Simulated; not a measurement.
# The 1T-ZnF2 bilayer (AA) under a gate, part 2 of 3

Wanted: Fermi level and gate voltage of the 1T-ZnF2 bilayer (AA) as it is charged.

Plane-wave DFT, PBE-D3(BJ), built-in PAW (the session's first sound run).

So far. Step 2 (Relaxation): The lattice constant a goes from 2.439 to 3.161 Å.

## Step 3: Gated layer, added electrons 0, start network

The slab is cut off from its images along the normal. A charged sheet stands for each gate, the layer takes the opposite charge, and a barrier ahead of the sheet keeps electrons from leaking to it. The uncharged case sets the zero; a dense mesh is needed because few carriers fill a small part of the zone.

The cell differs from the one that the last finished run ended in (c 44.650 → 43.228 Å).

File input.yaml:

```yaml
crystal:
  lattice:
    - [3.1607987831, 0.0, 0.0]
    - [-1.5803993916, 2.7373320424, 0.0]
    - [0.0, 0.0, 43.2284384382]
  atoms:
    - { symbol: F, position: [0.6666666667, 0.3333333333, 0.4256457245] }
    - { symbol: Zn, position: [0.0, 0.0, 0.4484399165] }
    - { symbol: F, position: [0.3333333333, 0.6666666667, 0.4710989211] }
    - { symbol: F, position: [0.6666666667, 0.3333333333, 0.5289010789] }
    - { symbol: Zn, position: [0.0, 0.0, 0.5515600835] }
    - { symbol: F, position: [0.3333333333, 0.6666666667, 0.5743542755] }
  periodic: [true, true, false]
  symmetry: { detect: true }
kpoints:
  mp_grid: { grid: [48, 48, 1] }
  band_path:
    path: [[0, 0, 0], [0.5, 0, 0], [0.33333333, 0.33333333, 0], [0, 0, 0]]
    npoints: 16
hamiltonian:
  xc: pbe
  dispersion: d3bj
scf:
  occupations: { method: fermi_dirac, width: 0.05 }
  convergence: { dr2_threshold: 1.0e-10 }
output:
  forces: true
  eigenvalues: true
  dos: { projected: true, e_range: [-3, 3], de: 0.01 }
  write_potential: true
  write_density: true
  volumetric_format: npy
  elf: true
external_charges:
  - { charge: 0, barrier: 10, axis: 3, height: 29.328, sigma: 0.25 }
```

Run with:

```console
$ dft run input.yaml --threads 4 --pin off --max-ram 12288MiB --backend cpu --events-out ev --progress --plain --runs-dir out
```

Numbers of over 12 decimals in the logs are rounded to 6 here.

Log:

```text
[...]
Crystal: 6 atoms, lattice volume = 374.019 Å³
Basis set: ecut = 420 eV, 7201 PW (Γ), exchange–correlation on 48×48×600 points (8 copies of the dense FFT grid, shifted against one another)
Bands: 32, of which v1, the nominal top of the filled ones, is band 26 counted from 1 (25 counted from 0)
Symmetry: 6 space group operations
k-points: 217 of 2304 (time reversal used)
[...]
SCF iter   1: F=—  HF=-9874.352939 eV  |F-HF|=—  |Δ(HF+E_count)|=         —  Δρ=5.73e-4  dr2=5.23e-3  ethr=1.77e-3  ⟨swp⟩=16.2  Hψ=59278  notcnv=0
[...]
SCF iter   9: F=-9874.352678 eV  HF=-9874.352678 eV  |F-HF|=3.91e-10  |Δ(HF+E_count)|=   3.06e-9  Δρ=1.74e-7  dr2=5.98e-11  ethr=1.00e-12  ⟨swp⟩=22.7  Hψ=78358  notcnv=0
SCF 1 converged in 9 iterations: F = -9874.352678 eV  dr2 = 5.98e-11
[...]
NSCF: frozen V_eff on 49 k-points
[...]
SCF converged after 9 iterations
Free energy (F): -9874.352678 eV
[...]
Internal energy: -9874.352678 eV  (E = F + TS)
E sigma→0 (E₀):  -9874.352678 eV
Fermi energy:    -6.816427 eV
[...]
--- Forces (eV/Å), atoms and charges each counted from 1 ---
  atom   1  F      0.00000000     0.00000000     0.00048010
  atom   2  Zn    -0.00000000     0.00000000    -0.00025611
  atom   3  F      0.00000000    -0.00000000    -0.00008281
  atom   4  F     -0.00000000     0.00000000     0.00008271
  atom   5  Zn     0.00000000    -0.00000000     0.00024590
  atom   6  F      0.00000000     0.00000000    -0.00048308
  external charge   1     0.00000000     0.00000000     0.00001337
  max |Σ_I F_I| component, the external charges' with the atoms': 8.21e-8 eV/Å
--- Band table (eV; the first three rows and the last of 217) ---
  k-point 0: bands = [... 22 lower, -9.0835, -9.0835, -9.0559, -9.0559, -4.7764, -4.0899, -1.2156, -0.5637, ... 2 higher]
  k-point 1: bands = [... 22 lower, -9.0907, -9.0850, -9.0638, -9.0572, -4.7593, -4.0759, -1.2042, -0.5535, ... 2 higher]
  k-point 2: bands = [... 22 lower, -9.1120, -9.0891, -9.0871, -9.0609, -4.7087, -4.0343, -1.1701, -0.5229, ... 2 higher]
  k-point 216: bands = [... 22 lower, -9.4793, -9.4793, -9.3164, -9.3164, -0.1463, -0.0542, 2.9933, 3.2627, ... 2 higher]
```

Wall time 1.7 min (4 threads of Arm Neoverse V1, shared host); peak memory 2 GiB.

Numbers from this step:

| Item | Value |
| --- | --- |
| gap on the k-mesh | 4.280 eV |
| gap along the path | 4.280 eV |
| smallest direct gap along the path | 4.280 eV |
| gap, the smaller of path and mesh | 4.280 eV |
| potential beyond the upper barrier and gate, less the barrier, from the Fermi level | 6.816 eV |

Running mean over a fixed 2.7 Å (it still follows the layers) of the planar mean; beyond a gate it holds the 10 eV model barrier. The electron's electrostatic potential energy less the Fermi level by z:

z (Å), electron's electrostatic potential energy less the Fermi level (eV) and a bar from the least value:
```
        4        6.8 ################
        6        6.8 ################
        8        6.8 ################
       10        6.8 ################
       12        6.8 ################
       14        6.8 ################
       16        6.8 ################
       18        0.3 #######
       20       -3.6 ##
       22        1.8 ##########
       24       -5.2 
       26        4.2 #############
       28        7.3 #################
       30       14.3 ###########################
       32       16.8 ##############################
       34       16.8 ##############################
       36       16.8 ##############################
       38       16.8 ##############################
```

The density of states has structure finer than the step of the table below, so its rows give means over 0.2 eV, whole bins alone (the curve runs from -3 to 3 eV). Peaks (eV: height): -2.67: 33.6, -2.58: 32.9, -2.35: 28.4.

Table of density of states by energy, zero at the Fermi level of the run, which the smearing sets inside the gap; means over each step:

```
energy (eV)  density of states (states/eV a cell)
       -2.8                                  4.52
       -2.6                                  16.5
       -2.4                                  16.3
       -2.2                                  2.39
       -2.0                                     0
       -1.8                                     0
       -1.6                                     0
       -1.4                                     0
       -1.2                                     0
       -1.0                                     0
       -0.8                                     0
       -0.6                                     0
       -0.4                                     0
       -0.2                                     0
        0.0                                     0
        0.2                                     0
        0.4                                     0
        0.6                                     0
        0.8                                     0
        1.0                                     0
        1.2                                     0
        1.4                                     0
        1.6                                     0
        1.8                                     0
        2.0                                0.0517
        2.2                                 0.192
        2.4                                 0.204
        2.6                                 0.215
        2.8                                 0.427
```

Projected DOS per atom over height of the atomic layer and energy from the Fermi level. Layers: F Zn F F Zn F from below.

Ten even steps from '_' (0.00 states/eV) to '@' (2.53 states/eV), each cell a mean:
```
____________
____________
____________
____________
____________
____________
____________
____________
____________
____________
____________
____________
____________
____________
____________
____________
____________
____________
____________
####%%%%####
@@%%@@@@%%@@
::........::
```
Columns: height of the atomic layer (Å) from 18.4 to 24.8 (not evenly spaced); rows upwards: energy from the Fermi level (eV) from -2.98 to 2.97.

The electronic bands at the labelled points (eV, zero at the Fermi level of the run, which the smearing sets inside the gap):

```
  point  band 23  band 24  band 25  band 26  band 27  band 28  band 29  band 30
      Γ    -2.27    -2.27    -2.24    -2.24     2.04     2.73     5.60     6.25
halfway    -2.92    -2.67    -2.35    -2.31     3.92     4.33     6.95     7.49
      M    -2.60    -2.59    -2.32    -2.27     6.20     6.22     8.05     8.08
halfway    -2.63    -2.58    -2.48    -2.42     6.41     6.47     8.69     8.74
      K    -2.66    -2.66    -2.50    -2.50     6.67     6.76     9.81    10.08
halfway    -2.83    -2.67    -2.50    -2.40     4.41     4.75     7.37     7.87
      Γ    -2.27    -2.27    -2.24    -2.24     2.04     2.73     5.60     6.25
```

Electrostatic potential energy in the ca plane at fractional y = 0.000, with atoms of Zn within 0.2 Å of it. With pseudopotentials it is smooth inside the atoms' cores, unlike the true potential.

Values in eV, 5 rows by 16 columns, each cell a mean:
```
  0   0   0   0   0   0  -1  -6 -36 -22  -2  -2 -22 -36  -6  -1
  0   0   0   0   0   0   0  -3 -11  -7  -1  -1  -7 -11  -3   0
  0   0   0   0   0   0   0  -2  -5  -4  -1  -1  -4  -5  -2   0
  0   0   0   0   0   0   0  -3 -18 -10  -1  -1 -10 -18  -4   0
  0   0   0   0   0   0  -1  -7 -39 -25  -2  -2 -25 -39  -7  -1
```
Columns run along c (16.0 Å, from fractional 0.25 to 0.62 of the cell; values clipped at the 3rd and 97th percentile), rows up along a (3.2 Å). Atoms in or near the plane, at fractional coordinates: Zn at (0.45, 0.00), Zn at (0.55, 0.00).

ELF in the ca plane at fractional y = 0.000, with atoms of Zn within 0.2 Å of it. It is the smooth field of the valence electrons, not physical close to the nuclei.

Values, 5 rows by 16 columns, each cell a mean:
```
0.00 0.00 0.00 0.00 0.00 0.00 0.01 0.07 0.06 0.09 0.02 0.02 0.09 0.06 0.07 0.01
0.00 0.00 0.00 0.00 0.00 0.00 0.06 0.27 0.12 0.21 0.13 0.13 0.21 0.12 0.27 0.06
0.00 0.00 0.00 0.00 0.00 0.00 0.11 0.47 0.16 0.37 0.22 0.22 0.37 0.16 0.47 0.11
0.00 0.00 0.00 0.00 0.00 0.00 0.03 0.16 0.11 0.14 0.08 0.08 0.14 0.11 0.16 0.03
0.00 0.00 0.00 0.00 0.00 0.00 0.00 0.07 0.03 0.08 0.02 0.02 0.08 0.03 0.07 0.00
```
Columns run along c (16.0 Å, from fractional 0.25 to 0.62 of the cell), rows up along a (3.2 Å). Atoms in or near the plane, at fractional coordinates: Zn at (0.45, 0.00), Zn at (0.55, 0.00).

Valence density in the ca plane at fractional y = 0.000, with atoms of Zn within 0.2 Å of it. It is the smooth field of the valence electrons, not physical close to the nuclei.

Ten steps, logarithmic in the rise over the least value, from '0' (0 e/Å³) to '9' (32 e/Å³), each cell a mean:
```
00000000000000000000014785100000003786200000
00000000000000000000001332100000001232100000
00000000000000000000011111100000011111110000
00000000000000000000111001110000111001110000
00000000000000000000111001110000011101110000
00000000000000000000001111100000001111100000
00000000000000000000012553100000002464100000
00000000000000000000014996200000013897200000
```
Columns run along c (16.0 Å, from fractional 0.25 to 0.62 of the cell), rows up along a (3.2 Å). Atoms in or near the plane, at fractional coordinates: Zn at (0.45, 0.00), Zn at (0.55, 0.00).

The gap, the smaller of path and mesh, is 4.280 eV.

## Step 4: Gated layer, added electrons -1×10¹³ per cm², start atoms

input.yaml, the sections that differ from step 3:

```yaml
total_charge: 0.008652
kpoints:
  mp_grid: { grid: [48, 48, 1] }
output:
  forces: true
  eigenvalues: true
  write_potential: true
  write_density: true
  volumetric_format: npy
external_charges:
  - { charge: 0, barrier: 10, axis: 3, height: 29.328, sigma: 0.25 }
  - { charge: -0.008652, axis: 3, height: 30.828, sigma: 0.5 }
# crystal, hamiltonian, scf: as in step 3
```

Log:

```text
[...]
Crystal: 6 atoms, lattice volume = 374.019 Å³
Basis set: ecut = 420 eV, 7201 PW (Γ), exchange–correlation on 48×48×600 points (8 copies of the dense FFT grid, shifted against one another)
Bands: 32, of which v1, the nominal top of the filled ones, is band 26 counted from 1 (25 counted from 0)
Symmetry: 6 space group operations
k-points: 217 of 2304 (time reversal used)
[...]
SCF iter   1: F=—  HF=-9877.128021 eV  |F-HF|=—  |Δ(HF+E_count)|=         —  Δρ=5.23e-2  dr2=9.32e0  ethr=3.10e-3  ⟨swp⟩=15.6  Hψ=54567  notcnv=0
[...]
SCF iter  13: F=-9874.272078 eV  HF=-9874.272078 eV  |F-HF|=1.26e-9  |Δ(HF+E_count)|=   2.67e-8  Δρ=9.68e-8  dr2=1.82e-11  ethr=1.00e-12  ⟨swp⟩=12.3  Hψ=56362  notcnv=0
SCF 1 converged in 13 iterations: F = -9874.272078 eV  dr2 = 1.82e-11
[...]
SCF converged after 13 iterations
Free energy (F): -9874.272078 eV
[...]
Internal energy: -9874.269328 eV  (E = F + TS)
E sigma→0 (E₀):  -9874.270703 eV
Entropy (-TS):   -0.002750 eV (-0.458 meV/atom)
Fermi energy:    -9.357009 eV
[...]
--- Forces (eV/Å), atoms and charges each counted from 1 ---
  atom   1  F     -0.00000000     0.00000000    -0.00150879
  atom   2  Zn    -0.00000000     0.00000000     0.01153917
  atom   3  F      0.00000000    -0.00000000    -0.00977760
  atom   4  F     -0.00000000     0.00000000    -0.02065308
  atom   5  Zn     0.00000000    -0.00000000     0.07745552
  atom   6  F     -0.00000000    -0.00000000    -0.05628441
  external charge   1     0.00000000     0.00000000     0.00001146
  external charge   2     0.00000000     0.00000000    -0.00078334
  max |Σ_I F_I| component, the external charges' with the atoms': 1.07e-6 eV/Å
--- Band table (eV; the first three rows and the last of 217) ---
  k-point 0: bands = [... 22 lower, -9.6307, -9.6307, -9.5457, -9.5457, -5.2888, -4.5902, -1.7046, -1.0115, ... 2 higher]
  k-point 1: bands = [... 22 lower, -9.6382, -9.6321, -9.5533, -9.5470, -5.2718, -4.5763, -1.6932, -1.0010, ... 2 higher]
  k-point 2: bands = [... 22 lower, -9.6601, -9.6361, -9.5759, -9.5508, -5.2213, -4.5347, -1.6591, -0.9696, ... 2 higher]
  k-point 216: bands = [... 22 lower, -10.0060, -10.0033, -9.8305, -9.8144, -0.6785, -0.5530, 2.4862, 2.7343, ... 2 higher]
```

Elapsed: 2 min, on 4 threads; peak memory 2 GiB; 8.1 min of CPU time.

This step gave:

```
energy at zero smearing                                                             : -9874.2707 eV
potential beyond the upper barrier and gate, less the barrier, from the Fermi level : 9.918 eV
```

Force by atom:

```
atom  x (eV/Å)  y (eV/Å)  z (eV/Å)    size
  F1    0.0000    0.0000   -0.0015  0.0015
 Zn2    0.0000    0.0000    0.0115  0.0115
  F3    0.0000    0.0000   -0.0098  0.0098
  F4    0.0000    0.0000   -0.0207  0.0207
 Zn5    0.0000    0.0000    0.0775  0.0775
  F6    0.0000    0.0000   -0.0563  0.0563
```

Against the uncharged case this takes -3.10 V.

## Step 5: Gated layer, added electrons -2×10¹³ per cm², start atoms

Edit input.yaml of step 4 so:

```diff
@@ -14,3 +14,3 @@
   symmetry: { detect: true }
-total_charge: 0.008652
+total_charge: 0.017304
 kpoints:
@@ -31,2 +31,2 @@
   - { charge: 0, barrier: 10, axis: 3, height: 29.328, sigma: 0.25 }
-  - { charge: -0.008652, axis: 3, height: 30.828, sigma: 0.5 }
+  - { charge: -0.017304, axis: 3, height: 30.828, sigma: 0.5 }
```

Log:

```text
[...]
Crystal: 6 atoms, lattice volume = 374.019 Å³
Basis set: ecut = 420 eV, 7201 PW (Γ), exchange–correlation on 48×48×600 points (8 copies of the dense FFT grid, shifted against one another)
Bands: 32, of which v1, the nominal top of the filled ones, is band 26 counted from 1 (25 counted from 0)
Symmetry: 6 space group operations
k-points: 217 of 2304 (time reversal used)
[...]
k-point 0: bands = [... 22 lower, -10.1638, -10.1638, -10.0494, -10.0494, -5.8029, -5.0911, -2.2041, -1.4689, ... 2 higher]
  k-point 1: bands = [... 22 lower, -10.1712, -10.1651, -10.0570, -10.0507, -5.7860, -5.0771, -2.1927, -1.4582, ... 2 higher]
  k-point 2: bands = [... 22 lower, -10.1932, -10.1690, -10.0795, -10.0545, -5.7355, -5.0356, -2.1587, -1.4264, ... 2 higher]
  k-point 216: bands = [... 22 lower, -10.5306, -10.5279, -10.3426, -10.3156, -1.2075, -1.0558, 1.9764, 2.2097, ... 2 higher]
[key lines of the parts left out:]
SCF converged after 14 iterations
Free energy (F): -9874.182251 eV
Fermi energy:    -9.898994 eV
```

Run time: 1.9 min. Hardware: 4 threads; peak memory 2 GiB.

Against the uncharged case this takes -4.18 V.

## Step 6: Gated layer, added electrons -4×10¹³ per cm², start atoms

Edit input.yaml of step 5 so:

```diff
@@ -14,3 +14,3 @@
   symmetry: { detect: true }
-total_charge: 0.017304
+total_charge: 0.034609
 kpoints:
@@ -31,2 +31,2 @@
   - { charge: 0, barrier: 10, axis: 3, height: 29.328, sigma: 0.25 }
-  - { charge: -0.017304, axis: 3, height: 30.828, sigma: 0.5 }
+  - { charge: -0.034609, axis: 3, height: 30.828, sigma: 0.5 }
```

Log:

```text
[...]
Crystal: 6 atoms, lattice volume = 374.019 Å³
Basis set: ecut = 420 eV, 7201 PW (Γ), exchange–correlation on 48×48×600 points (8 copies of the dense FFT grid, shifted against one another)
Bands: 32, of which v1, the nominal top of the filled ones, is band 26 counted from 1 (25 counted from 0)
Symmetry: 6 space group operations
k-points: 217 of 2304 (time reversal used)
[...]
k-point 0: bands = [... 22 lower, -11.2182, -11.2182, -11.0679, -11.0679, -6.8335, -6.0954, -3.2178, -2.4093, ... 2 higher]
  k-point 1: bands = [... 22 lower, -11.2257, -11.2196, -11.0754, -11.0692, -6.8166, -6.0815, -3.2065, -2.3985, ... 2 higher]
  k-point 2: bands = [... 22 lower, -11.2477, -11.2235, -11.0978, -11.0729, -6.7664, -6.0400, -3.1727, -2.3661, ... 2 higher]
  k-point 216: bands = [... 22 lower, -11.5765, -11.5740, -11.3692, -11.3216, -2.2590, -2.0695, 0.9524, 1.1634, ... 2 higher]
[key lines of the parts left out:]
SCF converged after 15 iterations
Free energy (F): -9873.976338 eV
Fermi energy:    -10.954503 eV
```

Elapsed: 2.2 min, on 4 threads; peak memory 2 GiB.

Against the uncharged case this takes -6.29 V.

## Step 7: Gated layer, added electrons -7×10¹³ per cm², start atoms

Edit input.yaml of step 6 so:

```diff
@@ -14,3 +14,3 @@
   symmetry: { detect: true }
-total_charge: 0.034609
+total_charge: 0.060565
 kpoints:
@@ -31,2 +31,2 @@
   - { charge: 0, barrier: 10, axis: 3, height: 29.328, sigma: 0.25 }
-  - { charge: -0.034609, axis: 3, height: 30.828, sigma: 0.5 }
+  - { charge: -0.060565, axis: 3, height: 30.828, sigma: 0.5 }
```

Log:

```text
[...]
Crystal: 6 atoms, lattice volume = 374.019 Å³
Basis set: ecut = 420 eV, 7201 PW (Γ), exchange–correlation on 48×48×600 points (8 copies of the dense FFT grid, shifted against one another)
Bands: 32, of which v1, the nominal top of the filled ones, is band 26 counted from 1 (25 counted from 0)
Symmetry: 6 space group operations
k-points: 217 of 2304 (time reversal used)
[...]
k-point 0: bands = [... 22 lower, -12.7908, -12.7908, -12.6033, -12.6033, -8.3834, -7.6074, -4.7550, -3.8635, ... 2 higher]
  k-point 1: bands = [... 22 lower, -12.7983, -12.7921, -12.6108, -12.6046, -8.3666, -7.5936, -4.7437, -3.8529, ... 2 higher]
  k-point 2: bands = [... 22 lower, -12.8203, -12.7960, -12.6331, -12.6083, -8.3167, -7.5522, -4.7102, -3.8211, ... 2 higher]
  k-point 216: bands = [... 22 lower, -13.1425, -13.1401, -12.9115, -12.8332, -3.8300, -3.5998, -0.5905, -0.4034, ... 2 higher]
[key lines of the parts left out:]
SCF converged after 16 iterations
Free energy (F): -9873.602713 eV
Fermi energy:    -12.519117 eV
```

Run time: 2.1 min. Hardware: 4 threads; peak memory 2 GiB.

Against the uncharged case this takes -9.43 V.

## Step 8: Gated layer, added electrons -11×10¹³ per cm², start atoms

Edit input.yaml of step 7 so:

```diff
@@ -14,3 +14,3 @@
   symmetry: { detect: true }
-total_charge: 0.060565
+total_charge: 0.095174
 kpoints:
@@ -31,2 +31,2 @@
   - { charge: 0, barrier: 10, axis: 3, height: 29.328, sigma: 0.25 }
-  - { charge: -0.060565, axis: 3, height: 30.828, sigma: 0.5 }
+  - { charge: -0.095174, axis: 3, height: 30.828, sigma: 0.5 }
```

Log:

```text
[...]
Crystal: 6 atoms, lattice volume = 374.019 Å³
Basis set: ecut = 420 eV, 7201 PW (Γ), exchange–correlation on 48×48×600 points (8 copies of the dense FFT grid, shifted against one another)
Bands: 32, of which v1, the nominal top of the filled ones, is band 26 counted from 1 (25 counted from 0)
Symmetry: 6 space group operations
k-points: 217 of 2304 (time reversal used)
[...]
k-point 0: bands = [... 22 lower, -14.8820, -14.8820, -14.6546, -14.6546, -10.4547, -9.6320, -6.8175, -5.8591, ... 2 higher]
  k-point 1: bands = [... 22 lower, -14.8894, -14.8833, -14.6620, -14.6558, -10.4380, -9.6182, -6.8064, -5.8491, ... 2 higher]
  k-point 2: bands = [... 22 lower, -14.9115, -14.8872, -14.6841, -14.6594, -10.3884, -9.5771, -6.7732, -5.8191, ... 2 higher]
  k-point 216: bands = [... 22 lower, -15.2287, -15.2259, -14.9696, -14.8507, -5.9206, -5.6493, -2.6547, -2.4907, ... 2 higher]
[key lines of the parts left out:]
SCF converged after 19 iterations
Free energy (F): -9872.984367 eV
Fermi energy:    -14.593492 eV
```

Run time: 2.5 min. Hardware: 4 threads; peak memory 2 GiB; 10 min of CPU time.

Against the uncharged case this takes -13.59 V.

(Continued in part 3 of 3.)

[Logs are printed without paths, hosts, clocks, repeated set-up lines and the standing remarks that a program may print on its own settings, such as how far it seeks lower states.]

[Hosts, paths, dates, database ids (printed as entryN), source tags and the programs' standing remarks are cut or masked in the printed files.]

[Maps of the electrostatic potential energy from the program leave out the sawtooth potential of an applied field or a dipole correction, so their vacuum need not be flat; planar profiles and work functions include it.]
